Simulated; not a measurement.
# How many bands does the GW gap of InS/InS (GaSe type multilayer) need?

How do accuracy and time trade against each other in G0W0 on InS/InS (GaSe type multilayer)?

Method: G0W0 on PBE, plane waves, PAW; PAW set soft_1.

**1. Starting point**

The cell holds 8 atoms: 4 In and 4 S. Its edges and angles: a = 3.879 Å, b = 3.879 Å, c = 49.800 Å, α = 90.0°, β = 90.0°, γ = 120.0°. Regions: layer 1 (InS), 4 atoms (2 In and 2 S); layer 2 (InS), 4 atoms (2 In and 2 S). Vacuum lies along c.

The structure was relaxed with PBE-D3(BJ). The runs that relaxed it are not among those shown. The Coulomb interaction is cut off across the vacuum.

**2. 218 empty bands, screening to 28 eV**

G0W0 replaces the xc potential by the self-energy, built once from these orbitals. Only a window of levels is corrected, while the sums run over the empty bands that the input names. This step takes PAW set soft_1 files.

The input, input.yaml:

```yaml
crystal:
  lattice:
    - [3.8785690487, 0.0, 0.0]
    - [-1.9392845244, 3.3589393265, 0.0]
    - [0.0, 0.0, 49.8]
  atoms:
    - { symbol: In, position: [0.3333333333, 0.6666666667, 0.4467354628] }
    - { symbol: In, position: [0.3333333333, 0.6666666667, 0.390549983] }
    - { symbol: S, position: [0.6666666667, 0.3333333333, 0.470502757] }
    - { symbol: S, position: [0.6666666667, 0.3333333333, 0.3666339548] }
    - { symbol: In, position: [0.6666666667, 0.3333333333, 0.609450017] }
    - { symbol: In, position: [0.6666666667, 0.3333333333, 0.5532645372] }
    - { symbol: S, position: [0.3333333333, 0.6666666667, 0.6333660452] }
    - { symbol: S, position: [0.3333333333, 0.6666666667, 0.529497243] }
  periodic: [true, true, false]
kpoints:
  mp_grid: { grid: [6, 6, 1] }
hamiltonian:
  xc: pbe
  pseudopotentials: { kind: paw, paw: { folder: soft_1 } }
scf:
  occupations: { method: fixed }
gw:
  n_empty_bands: 218
  ecut_chi: 28
  qp_bands: [v2, c2]
  qp_kpoints: band_edges
  screening: { model: contour_deformation }
```

On the command line:

```
$ dft run input.yaml --threads 8 --pin off --max-ram 17510MiB --backend cpu --events-out ev --progress --plain --runs-dir out
```

Numbers of over 12 decimals in the logs are rounded to 6 here.

Log:

```text
Engine: dft, aarch64-unknown-linux-gnu
Pseudopotentials: kind: paw
Pseudopotential: In, paw, valence charge 13, recommended cutoff 420 eV (normal), soft_1/In.paw
Pseudopotential: S, paw, valence charge 6, recommended cutoff 420 eV (normal), soft_1/S.paw
Functional definition: PBE
  parameter kappa = 0.804
  parameter beta = 0.066725
  exchange = pbe_x(kappa = kappa, mu = beta*pi^2/3)
  correlation = pbe_c(beta = beta)
Crystal: 8 atoms, lattice volume = 648.788 Å³
Basis set: ecut = 420 eV, 12815 PW (Γ)
Bands: 46, of which v1, the nominal top of the filled ones, is band 38 counted from 1 (37 counted from 0)
Symmetry: 12 space group operations
Space group: P-3m1 (ITA 164), of the structure as read, at distance tolerance 8.7e-5 Å
k-points: 7 of 36
Non-local potential: In, projectors of the file, l = 0: 2, l = 1: 2, l = 2: 2, l = 3: 1
Non-local potential: S, projectors of the file, l = 0: 2, l = 1: 2, l = 2: 1
PAW form: soft (Blöchl's): semilocal exchange-correlation on the pseudo side does not see the compensation charge
PAW one-centre angular grid: In, 590 points (default); XC on 64 Gauss nodes
PAW one-centre angular grid: S, 110 points (default); XC on 64 Gauss nodes
Initial density: superposition of atomic densities (neutral atoms: chi_scale 0, normalization atom)
Initial wavefunctions: pseudopotential atomic-orbital guess
Functional: x = pbe(κ = 0.804, μ = 0.219515), c = pbe(β = 0.066725)
SCF iter   1: F=—  HF=-26005.718245 eV  |F-HF|=—  |Δ(HF+E_count)|=         —  Δρ=2.18e-2  dr2=6.56e0  ethr=3.10e-3  ⟨swp⟩=7.3  Hψ=1544  notcnv=0  defer=40
preconditioner: auto → Resta (q_TF=auto, 1.908 Å⁻¹)  ε∞=1.9  [insulator: Δε(μ)=1.673 eV  Ē_g=13.152 eV  n_scr=60 (ndim 8)  ℏωp=12.7 eV  f_vac=0.659  ε∞_Penn≈1.9  vacuum switching on, ρ_ref=1.3e-2 e/Å³]
SCF iter   2: F=—  HF=-26004.277932 eV  |F-HF|=—  |Δ(HF+E_count)|=    1.44e0  Δρ=1.07e-2  dr2=1.33e0  ethr=3.10e-3  ⟨swp⟩=4.9  Hψ=881  notcnv=0  defer=36
SCF iter   3: F=—  HF=-26004.102666 eV  |F-HF|=—  |Δ(HF+E_count)|=   1.75e-1  Δρ=5.55e-3  dr2=2.01e-1  ethr=1.75e-3  ⟨swp⟩=4.6  Hψ=663  notcnv=0  defer=40
SCF iter   4: F=—  HF=-26004.096814 eV  |F-HF|=—  |Δ(HF+E_count)|=   5.85e-3  Δρ=2.24e-3  dr2=4.66e-2  ethr=2.64e-4  ⟨swp⟩=3.1  Hψ=569  notcnv=0  defer=42
SCF iter   5: F=—  HF=-26004.104477 eV  |F-HF|=—  |Δ(HF+E_count)|=   7.66e-3  Δρ=1.15e-3  dr2=8.98e-2  ethr=6.14e-5  ⟨swp⟩=5.3  Hψ=667  notcnv=0  defer=42
SCF iter   6: F=—  HF=-26004.095169 eV  |F-HF|=—  |Δ(HF+E_count)|=   9.31e-3  Δρ=2.63e-4  dr2=1.10e-3  ethr=6.14e-5  ⟨swp⟩=3.9  Hψ=453  notcnv=0  defer=42
SCF iter   7: F=—  HF=-26004.095515 eV  |F-HF|=—  |Δ(HF+E_count)|=   3.46e-4  Δρ=1.64e-4  dr2=4.50e-4  ethr=1.44e-6  ⟨swp⟩=3.4  Hψ=869  notcnv=0  defer=42
SCF iter   8: F=—  HF=-26004.095446 eV  |F-HF|=—  |Δ(HF+E_count)|=   6.93e-5  Δρ=8.65e-5  dr2=1.39e-4  ethr=5.92e-7  ⟨swp⟩=2.3  Hψ=486  notcnv=0  defer=41
SCF iter   9: F=—  HF=-26004.095428 eV  |F-HF|=—  |Δ(HF+E_count)|=   1.82e-5  Δρ=1.11e-5  dr2=2.12e-6  ethr=1.83e-7  ⟨swp⟩=3.3  Hψ=619  notcnv=0  defer=40
SCF iter  10: F=—  HF=-26004.095426 eV  |F-HF|=—  |Δ(HF+E_count)|=   1.22e-6  Δρ=4.60e-6  dr2=3.19e-7  ethr=2.80e-9  ⟨swp⟩=3.7  Hψ=863  notcnv=0  defer=41
SCF iter  11: F=-26004.095426 eV  HF=-26004.095426 eV  |F-HF|=4.26e-8  |Δ(HF+E_count)|=   6.54e-8  Δρ=1.75e-6  dr2=5.44e-8  ethr=1.32e-10  ⟨swp⟩=23.1  Hψ=2065  notcnv=0
SCF 1 converged in 11 iterations: F = -26004.095426 eV  dr2 = 5.44e-8
  greatest PAW one-centre occupation: 0.982 electrons in one spin orbital (limit 2), on the In atom at site 4 (counted from 0), in its partial waves of l = 2
NSCF: frozen V_eff on 7 k-points
G₀W₀ screening: q 1/7
[... further progress lines ...]
SCF converged after 11 iterations
Free energy (F): -26004.095426 eV
Harris-Foulkes:  -26004.095426 eV  (|F-HF|=4.26e-8)
Internal energy: -26004.095426 eV  (E = F + TS)
E sigma→0 (E₀):  -26004.095426 eV
Fermi energy:    -6.153202 eV
--- Per-component energies (eV) ---
  E_band       = -1194.259654
  E_kinetic    = 1293.930473
  E_local      = -297725.679053  (includes V_loc(G=0)·N_el)
  E_nonlocal   = 1447.254963
  E_hartree    = 147812.571962
  E_xc         = -924.422922
  E_vxc        = -684.439607  (∫ρ·V_xc dr)
  E_paw        = -19273.671541  (= ΣΔE_a)
  E_vpaw       = -1150.465927  (= ΣTr[D̂ρ^β])
  E_aug_tail   = 0.000585  (compensation charges beyond the density's cutoff)
  E_ewald      = 141365.920107
  E_smearing   = -0.000000  (= −TS)
  E_closure    = -0.000000  (closes the sum)
  Σ components = -26004.095426   (vs F -26004.095426, Δ=0.00e0)
--- Band table (eV; the first three rows and the last of 7) ---
  k-point 0: bands = [... 34 lower, -7.0532, -7.0532, -6.8132, -6.1532, -4.7334, -4.1850, -3.1717, -3.0871, ... 4 higher]
  k-point 1: bands = [... 34 lower, -7.3568, -7.2942, -6.5514, -6.1543, -3.7967, -3.5717, -2.5450, -2.3974, ... 4 higher]
  k-point 2: bands = [... 34 lower, -7.8168, -7.7297, -6.7239, -6.6327, -3.7974, -3.5593, -3.4835, -3.3467, ... 4 higher]
  k-point 6: bands = [... 34 lower, -7.8589, -7.8589, -7.2214, -7.2214, -3.8141, -3.5633, -2.8782, -2.8782, ... 4 higher]
  ° read free of the cell's end (the report's vacuum.weakly_bound_levels)
--- G₀W₀: contour deformation, 6 samples at zero and on the imaginary axis and 2 off it, 36 q-points, 218 empty bands' worth ---
  eigenvalues of the whole cell's RPA ε∞ on this k-mesh (on a slab, of 1 + 4πα/V) = 1.2691, 2.9090, 2.9090; static W/v taken at q = 0 is 0.476494
  bands read: the sum over 256 bands ends inside a degenerate multiplet in 1 slot, whose members it reads at an even weight; the widest, k=0: bands 256 to 257 (counted from 1) at 1/2 each
  gw.qp_kpoints: band_edges: 6 of 7 stored k-points solved, in 1 pass; an edge of the gap read off the rows below is read off those points alone
    valence top: of the k-points left out ik 5 came nearest to being solved in a further pass, in band 38 (counted from 1, as in the quasiparticle table): it holds the edge there only if its correction is more favourable than any solved in that band by at least 0.731 eV; those differ by 0.155 eV
    conduction bottom: of the k-points left out ik 5 came nearest to being solved in a further pass, in band 39 (counted from 1, as in the quasiparticle table): it holds the edge there only if its correction is more favourable than any solved in that band by at least 0.826 eV; those differ by 0.726 eV
    ik  band        ε_KS         Σx   Σc(E_QP)       V_xc       Z   E_QP_lin       E_QP  E_QP is
     0    37     -6.8132   -15.8944     1.9484   -13.6624  0.7482    -7.0990    -7.0968  root
     0    38     -6.1532   -16.1509     1.7403   -14.3090  0.7586    -6.2549    -6.2547  root
     0    39     -4.7334   -10.1925    -2.6273   -13.6844  0.7875    -3.8573    -3.8688  root
     0    40     -4.1850   -10.5482    -2.6686   -14.2388  0.7784    -3.1544    -3.1629  root
     1    37     -6.5514   -16.1666     1.9778   -13.9583  0.7534    -6.7830    -6.7819  root
     1    38     -6.1543   -16.6382     1.9134   -14.6046  0.7581    -6.2747    -6.2744  root
     1    39     -3.7967   -10.6973    -2.8260   -14.6090  0.7769    -2.6867    -2.7109  root
     1    40     -3.5717   -10.7255    -2.9268   -14.7898  0.7718    -2.3893    -2.4340  root
     2    37     -6.7239   -16.1166     1.9741   -13.9340  0.7552    -6.9333    -6.9324  root
     2    38     -6.6327   -16.1776     1.9291   -14.0542  0.7571    -6.8277    -6.8270  root
     2    39     -3.7974    -7.2074    -3.0767   -10.9437  0.7888    -3.1295    -3.1377  root
     2    40     -3.5593    -9.3680    -3.0317   -13.4497  0.7785    -2.4828    -2.5094  root
     3    37     -7.3841   -15.2763     1.9626   -12.9965  0.7507    -7.7040    -7.7013  root
     3    38     -7.0704   -15.4948     1.8663   -13.3722  0.7584    -7.3280    -7.3267  root
     3    39     -4.1360    -7.8773    -2.8620   -11.3375  0.7860    -3.5316    -3.5379  root
     3    40     -3.8827    -8.9006    -2.9415   -12.7585  0.7851    -2.9496    -2.9663  root
     4    37     -6.5093   -16.2778     1.9396   -14.1501  0.7568    -6.6981    -6.6974  root
     4    38     -6.4548   -16.5414     1.9942   -14.3845  0.7563    -6.6180    -6.6175  root
     4    39     -3.1840   -10.7415    -3.0884   -15.0885  0.7690    -1.8823    -1.9254  root
     4    40     -3.1126   -10.8104    -3.1237   -15.1892  0.7671    -1.8071    -1.8575  root
     6    37     -7.2214   -15.4871     1.8670   -13.3776  0.7615    -7.4651    -7.4638  root
     6    38     -7.2214   -15.4871     1.8670   -13.3776  0.7615    -7.4651    -7.4638  root
     6    39     -3.8141    -7.0168    -2.9356   -10.4854  0.7846    -3.2759    -3.2811  root
     6    40     -3.5633    -7.4112    -2.9716   -10.9632  0.7792    -2.9755    -2.9829  root
```

It took 58 s on 8 threads of Arm Neoverse V2, shared host; peak memory 3.5 GiB; 7 min of CPU time.

Numbers from this step:

* bands summed: 256
* plane waves in the screening matrix: 229
* q-points in the mesh: 36
* G0W0 gap on the mesh: 2.386 eV
* k of the valence top: 0, 0, 0
* k of the conduction bottom: 0, 0, 0
* starting gap on the mesh: 1.420 eV
* Z at the valence top: 0.7586
* Z at the conduction bottom: 0.7875
* least direct G0W0 gap on the computed points: 2.386 eV

The gap on the mesh goes from 1.42 eV to 2.39 eV, a correction of +0.97 eV. Between the two edge states, bare exchange in place of the xc potential would open the gap by 5.33 eV, and correlation takes back 4.37 eV.

**3. 520 empty bands, screening to 50 eV**

Another rung: the empty bands reach about as high as the screening cutoff, so the two stay in balance.

input.yaml, as its differences from that of step 2:

```diff
@@ -22,5 +22,6 @@
   occupations: { method: fixed }
+  convergence: { dr2_threshold: 1.0e-10 }
 gw:
-  n_empty_bands: 218
-  ecut_chi: 28
+  n_empty_bands: 520
+  ecut_chi: 50.0
   qp_bands: [v2, c2]
```

Log:

```text
[...]
Crystal: 8 atoms, lattice volume = 648.788 Å³
Basis set: ecut = 420 eV, 12815 PW (Γ)
Bands: 46, of which v1, the nominal top of the filled ones, is band 38 counted from 1 (37 counted from 0)
Symmetry: 12 space group operations
[...]
k-points: 7 of 36
[...]
SCF iter   1: F=—  HF=-26005.718245 eV  |F-HF|=—  |Δ(HF+E_count)|=         —  Δρ=2.18e-2  dr2=6.56e0  ethr=3.10e-3  ⟨swp⟩=7.3  Hψ=1544  notcnv=0  defer=40
[...]
SCF iter  15: F=-26004.095426 eV  HF=-26004.095426 eV  |F-HF|=5.82e-11  |Δ(HF+E_count)|=  2.55e-11  Δρ=4.02e-8  dr2=5.13e-11  ethr=1.00e-12  ⟨swp⟩=22.4  Hψ=1767  notcnv=0
SCF 1 converged in 15 iterations: F = -26004.095426 eV  dr2 = 5.13e-11
[...]
NSCF: frozen V_eff on 7 k-points
G₀W₀ screening: q 1/7
[... further progress lines ...]
SCF converged after 15 iterations
Free energy (F): -26004.095426 eV
[...]
Internal energy: -26004.095426 eV  (E = F + TS)
E sigma→0 (E₀):  -26004.095426 eV
Fermi energy:    -6.153199 eV
[...]
--- Band table (eV; the first three rows and the last of 7) ---
  k-point 0: bands = [... 34 lower, -7.0531, -7.0531, -6.8132, -6.1532, -4.7334, -4.1850, -3.1716, -3.0871, ... 4 higher]
  k-point 1: bands = [... 34 lower, -7.3568, -7.2942, -6.5514, -6.1543, -3.7967, -3.5717, -2.5450, -2.3974, ... 4 higher]
  k-point 2: bands = [... 34 lower, -7.8168, -7.7297, -6.7239, -6.6327, -3.7974, -3.5593, -3.4835, -3.3467, ... 4 higher]
  k-point 6: bands = [... 34 lower, -7.8589, -7.8589, -7.2214, -7.2214, -3.8141, -3.5633, -2.8782, -2.8782, ... 4 higher]
  ° read free of the cell's end (the report's vacuum.weakly_bound_levels)
[...]
0    37     -6.8132   -15.8944     1.7488   -13.6624  0.7422    -7.3037    -7.2965  root
     0    38     -6.1532   -16.1509     1.5064   -14.3091  0.7516    -6.4906    -6.4886  root
     0    39     -4.7334   -10.1925    -2.8705   -13.6845  0.7814    -4.1066    -4.1119  root
     0    40     -4.1850   -10.5482    -2.9549   -14.2388  0.7717    -3.4352    -3.4492  root
     1    37     -6.5514   -16.1667     1.7487   -13.9583  0.7474    -7.0159    -7.0110  root
     1    38     -6.1543   -16.6382     1.6632   -14.6046  0.7512    -6.5272    -6.5247  root
     1    39     -3.7967   -10.6973    -3.1183   -14.6090  0.7707    -2.9918    -3.0033  root
     1    40     -3.5717   -10.7255    -3.2183   -14.7898  0.7655    -2.7105    -2.7256  root
[...]
6    37     -7.2214   -15.4871     1.5863   -13.3777  0.7577    -7.7504    -7.7445  root
     6    38     -7.2214   -15.4871     1.5863   -13.3777  0.7577    -7.7504    -7.7445  root
     6    39     -3.8141    -7.0169    -3.0807   -10.4854  0.7838    -3.4235    -3.4262  root
     6    40     -3.5633    -7.4112    -3.1211   -10.9632  0.7780    -3.1286    -3.1324  root
```

Elapsed: 3.1 min, on 8 threads; peak memory 8.9 GiB.

Numbers from this step:

| Property | Result |
| --- | --- |
| bands summed | 558 |
| plane waves in the screening matrix | 501 |
| q-points in the mesh | 36 |
| G0W0 gap on the mesh | 2.377 eV |
| k of the valence top | 0, 0, 0 |
| k of the conduction bottom | 0, 0, 0 |
| starting gap on the mesh | 1.420 eV |
| Z at the valence top | 0.7516 |
| Z at the conduction bottom | 0.7814 |
| least direct G0W0 gap on the computed points | 2.377 eV |

Against the run with 6×6×1 mesh, 218 empty bands, screening to 28 eV, PAW set soft_1 files, the gap moves by −0.009 eV.

**4. Side by side**

Times are wall times on 8 threads of Arm Neoverse V2, shared host, good to a factor of about two.

```
 mesh           files            frequency  bands summed  cutoff (eV)  start (eV)  G0W0 (eV)     time  host memory (GiB)
6×6×1  PAW set soft_1  contour deformation           256           28       1.420      2.386     58 s                3.5
6×6×1  PAW set soft_1  contour deformation           558           50       1.420      2.377  3.1 min                8.9
```

How the two edges are built up, in eV (the quasiparticle level is the starting level plus Σx plus Σc less Vxc):

| run | edge | start | Σx | Σc | Vxc | Z | QP |
| --- | --- | --- | --- | --- | --- | --- | --- |
| 256 bands | valence top | -6.15 | -16.15 | 1.74 | -14.31 | 0.76 | -6.25 |
| 256 bands | conduction bottom | -4.73 | -10.19 | -2.63 | -13.68 | 0.79 | -3.87 |
| 558 bands | valence top | -6.15 | -16.15 | 1.51 | -14.31 | 0.75 | -6.49 |
| 558 bands | conduction bottom | -4.73 | -10.19 | -2.87 | -13.68 | 0.78 | -4.11 |

**5. Summary of results**

- 256 bands, 28 eV: 2.386 eV
- 558 bands, 50 eV: 2.377 eV
- estimated limit in bands and cutoff: 2.37 eV
- mesh and start: 6×6×1, PBE

**Reading.** A line in one over the bands through the two rungs gives 2.37 eV, −0.01 eV from the top rung; with two points alone it is an unchecked estimate. The rungs stand 0.02 eV (256 bands) and 0.01 eV (558 bands) from it. From 256 to 558 bands the gap moves by −0.01 eV while the time grows 3.2-fold. Σc changes by −0.23 eV at the valence top and −0.24 eV at the conduction bottom, so the levels themselves move more than the gap between them. The 6×6×1 mesh misses a band edge: over a band path and its finer mesh (run apart) the PBE gap is 1.38 eV, so the G0W0 gap over the zone may lie about 0.04 eV below its value on the mesh. The mesh in the plane is coarse for a sheet; gap and any exciton binding can still move on denser ones. The many-body steps are scalar-relativistic: spin-orbit coupling is not in them.

[Paths, hosts, dates, memory and timing lines, banners, echoed tables and standing remarks are left out of the program output.]

[Logs are printed without paths, hosts, clocks, repeated set-up lines and the standing remarks that a program may print on its own settings, such as how far it seeks lower states.]

[Runs of the session that timed out or met a known fault of the program may be left out.]

[Cells called generated may have been cut or substituted from an entry of the Crystallography Open Database or the Materials Project.]

[Hosts, paths, dates, database ids (printed as entryN), source tags and the programs' standing remarks are cut or masked in the printed files.]
